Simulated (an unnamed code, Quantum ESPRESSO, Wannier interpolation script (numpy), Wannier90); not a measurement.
# 2H NiF2 monolayer: anomalous Hall and Nernst conductivities from Wannier functions

How large a transverse current does the Berry curvature of 2H NiF2 monolayer drive, and how does it follow the filling?

Main program and level: unnamed code; PBE, plane waves, spinors with spin–orbit coupling; Wannier interpolation.

This is a report of a sequence of runs, with most program output left out.

**1. The structure**

The cell holds 3 atoms: 1 Ni and 2 F. Cell: a = 2.306 Å, b = 2.306 Å, c = 15.340 Å, α = 90.0°, β = 90.0°, γ = 120.0°. own sheet built from covalent radii, 13 A of vacuum; start for a relaxation. Vacuum lies along c.

 

**2. Coarse relaxation**

The built sheet is only a guess, so atoms and in-plane cell are relaxed first, cheaply: no spin–orbit coupling and a coarse mesh. The height of the cell is held.

File input.yaml:

```yaml
crystal:
  lattice:
    - [2.30594, 0.0, 0.0]
    - [-1.15297, 1.997003, 0.0]
    - [0.0, 0.0, 15.34]
  atoms:
    - { symbol: Ni, position: [0.0, 0.0, 0.5], spin: 2.0 }
    - { symbol: F, position: [0.33333333, 0.66666667, 0.57641072] }
    - { symbol: F, position: [0.33333333, 0.66666667, 0.42358928] }
magnetization:
  spin_polarized: true
kpoints:
  mp_grid: { grid: [8, 8, 1] }
scf:
  occupations: { method: fermi_dirac, width: 0.05 }
  max_iter: 100
  lower_state_search: "off"
hamiltonian:
  xc: pbe
  pseudopotentials: { kind: paw, paw: { folder: soft_1 } }
relax:
  adjacent_minimum: "off"
  f_tol: 0.05
  max_steps: 40
  cell: { fix: [c, alpha, beta] }
```

The run is started by

```
$ dft run input.yaml --threads 4 --pin off --max-ram 10240MiB --backend cpu --events-out ev --progress --plain --runs-dir out
```

Elapsed: 16 s, on 4 threads of Arm Neoverse V2, shared host; peak memory 0.4 GiB.

Relaxation path:

```
step  energy less that of the first step (eV)  largest force component (eV/Å)  pressure (GPa)  volume (Å³)
   1                                   0.0000                          7.9590           50.30        70.64
   2                                  -2.4009                          4.2256           27.48        77.69
   3                                  -3.7082                          1.5812           11.93        85.08
   4                                  -4.1499                          0.3549            2.36        92.75
   5                                  -4.1769                          0.0583           -0.48        95.44
   6                                  -4.1772                          0.0210           -0.53        95.37
  7*                                  -4.5228                          0.0494            4.28        95.37
   8                                  -4.7343                          0.0374            1.64       103.76
   9                                  -4.7676                          0.0695            0.04       110.25
  10                                  -4.7688                          0.0015           -0.02       109.95
 11*                                  -4.8126                          0.0083            0.43       109.95
  12                                  -4.8148                          0.0046            0.13       111.44
  13                                  -4.8146                          0.0047            0.00       112.00
 14*                                  -4.8166                          0.0044            0.01       112.00
```

Relaxation steps marked * repeat the geometry before them on a plane-wave basis chosen anew for their cell, so energy and pressure can jump there.

The run keeps the 12 symmetry operations that it works with, so distortions that break them were not tested.

```
cell as run  before  after   change
      a (Å)   2.306  2.904  +25.9 %
      b (Å)   2.306  2.904  +25.9 %
```

The atoms that moved most (Å, along periodic axes as changes of fractional coordinates times the final cell, across vacuum about the mean position):

```
atom     dx     dy      dz  length
  F3  0.000  0.000  -0.047   0.047
  F2  0.000  0.000   0.047   0.047
```

Final coordinates:

```
Ni F
1.0
     2.90356    0.00000    0.00000
    -1.45178    2.51456    0.00000
     0.00000    0.00000   15.34000
Ni F
1 2
Direct
  0.00000 0.00000 0.50000
  0.33333 0.66667 0.57949
  0.33333 0.66667 0.42051
```

**3. Relaxation**

A finer mesh and a tighter force limit carry the relaxation on; a new start also renews the basis for the changed cell.

input.yaml, the sections that differ from step 2:

```yaml
crystal:
  lattice:
    - [2.9035641183, 0.0, 0.0]
    - [-1.4517820591, 2.514560288, 0.0]
    - [0.0, 0.0, 15.34]
  atoms:
    - { symbol: Ni, position: [0.0, 0.0, 0.5], spin: 2.0 }
    - { symbol: F, position: [0.3333333333, 0.6666666667, 0.5794917028] }
    - { symbol: F, position: [0.3333333333, 0.6666666667, 0.4205082972] }
kpoints:
  mp_grid: { grid: [9, 9, 1] }
relax:
  adjacent_minimum: "off"
  f_tol: 0.01
  max_steps: 60
  cell: { fix: [c, alpha, beta] }
# magnetization, scf, hamiltonian: as in step 2
```

Elapsed: 3.2 s, on 4 threads; peak memory 0.41 GiB; 12 s of CPU time.

Little changed from the start: no atom moved by 0.005 Å and no cell edge by 0.1 %.

The relaxations use PAW potentials, the runs below norm-conserving ones.

**4. The state with spin–orbit coupling**

Anomalous and spin Hall currents need spin–orbit coupling here, so the states are spinors from the start. The run fixes the density and the energy scale for the windows of the Wannier step. With the coupling on, the direction of the moments lowers the symmetry and decides which components may be finite. A path through the zone is solved too, as a test for the model.

Starting order: parallel moments, majority spin along (0.00, 0.00, 1.00).

File input.yaml:

```yaml
crystal:
  lattice:
    - [2.9035641183, 0.0, 0.0]
    - [-1.4517820591, 2.514560288, 0.0]
    - [0.0, 0.0, 15.34]
  atoms:
    - { symbol: Ni, position: [0.0, 0.0, 0.5], spin: 2.0, spin_axis: [0.0, 0.0, 1.0] }
    - { symbol: F, position: [0.3333333333, 0.6666666667, 0.5794917028] }
    - { symbol: F, position: [0.3333333333, 0.6666666667, 0.4205082972] }
kpoints:
  mp_grid: { grid: [8, 8, 1] }
  band_path:
    path:
      - [0.0, 0.0, 0.0]
      - [0.5, 0.0, 0.0]
      - [0.3333333333, 0.3333333333, 0.0]
      - [0.0, 0.0, 0.0]
    npoints: 15
scf:
  occupations: { method: fermi_dirac, width: 0.05 }
  n_extra_bands: 6
  max_iter: 120
  lower_state_search: "off"
hamiltonian:
  xc: pbe
  pseudopotentials: { kind: nc_fr }
magnetization:
  noncollinear: true
  spin_orbit: true
basis:
  ecutwfc: 1070.0
output:
  write_bands: true
  eigenvalues: true
checkpoint:
  write: ck
```

It took 45 s on 4 threads; peak memory 1.5 GiB.

Read from the output:

```
Fermi energy  : -3.122 eV
magnetization : 1.985 μB
```

Spin moment about the atom, smooth weight 0.5 Å wide by atom:

```
atom  x (μB)  y (μB)  z (μB)  size
 Ni1    0.00    0.00    1.61  1.61
  F2    0.00    0.00    0.28  0.28
  F3    0.00    0.00    0.28  0.28
```

The run ends ferromagnetic, in the typed pattern.

The cutoff lies under the one recommended for these potentials, to save time; total energies need not be converged at it.

**5. Topological invariants**

The run restarts from the converged density, follows the filled states over planes of the zone, and reads parities where the symmetry of the state allows it.

input.yaml, the sections that differ from step 4:

```yaml
kpoints:
  mp_grid: { grid: [8, 8, 1] }
checkpoint:
  read: ck
output:
  topological_invariants: true
# crystal, scf, hamiltonian, magnetization, basis: as in step 4
```

It took 51 s on 4 threads; peak memory 1.9 GiB.

Planes of the zone:

```
normal   place                         result
    b3  centre  bands touch or are unresolved
```

The lowest 32 bands and the next ones touch, or come too close for this mesh to tell, so no index of the whole zone is read.

**6. The Wannier set**

The dense sums are done on a tight-binding model made from this coarse mesh. The frozen window covers the Fermi energy, where the model has to be best; the outer window reaches high to give the trial orbitals states to project on.

Trial orbitals: Ni 4s, Ni 3d, F 2s and F 2p (28 spinor functions). The windows are counted from the Fermi energy of the run before: outer to 13.1 eV above it, frozen to 2.2 eV.

input.yaml, as its differences from that of step 5:

```diff
@@ -26,3 +26,12 @@
   read: ck
+  post_process_only: true
 output:
-  topological_invariants: true
+  wannier:
+    kmesh: [5, 5, 1]
+    projections:
+      - { species: Ni, l: s, shell: 4 }
+      - { species: Ni, l: d, shell: 3 }
+      - { species: F, l: s, shell: 2 }
+      - { species: F, l: p, shell: 2 }
+    seedname: w
+    disentanglement: { window: [-26.82, 9.99], frozen_window: [-26.82, -0.87] }
```

Run time: 44 s. Hardware: 4 threads; peak memory 1.3 GiB; 2.8 min of CPU time.

The run warns that some states missed the solver's threshold; the test on the path below shows whether that reached the model.

The run wrote the overlaps, projections and energies for the next step.

(Part 1 of 2 ends here.)

[Logs and program files are shortened in this print: banners, set-up blocks, solver, clock and traceback lines can be left out without a mark of their own.]

[Logs are printed without paths, hosts, clocks, repeated set-up lines and the standing remarks that a program may print on its own settings, such as how far it seeks lower states.]

[Hosts, paths, dates, database ids (printed as entryN), source tags and the programs' standing remarks are cut or masked in the printed files.]

[Where a cell is said to come from a database of computed structures, the database is the Materials Project.]

[Lattice constants of own cells that a recipe calls measured were typed without a cited source.]

[This study's Quantum ESPRESSO runs used version 7.5.]
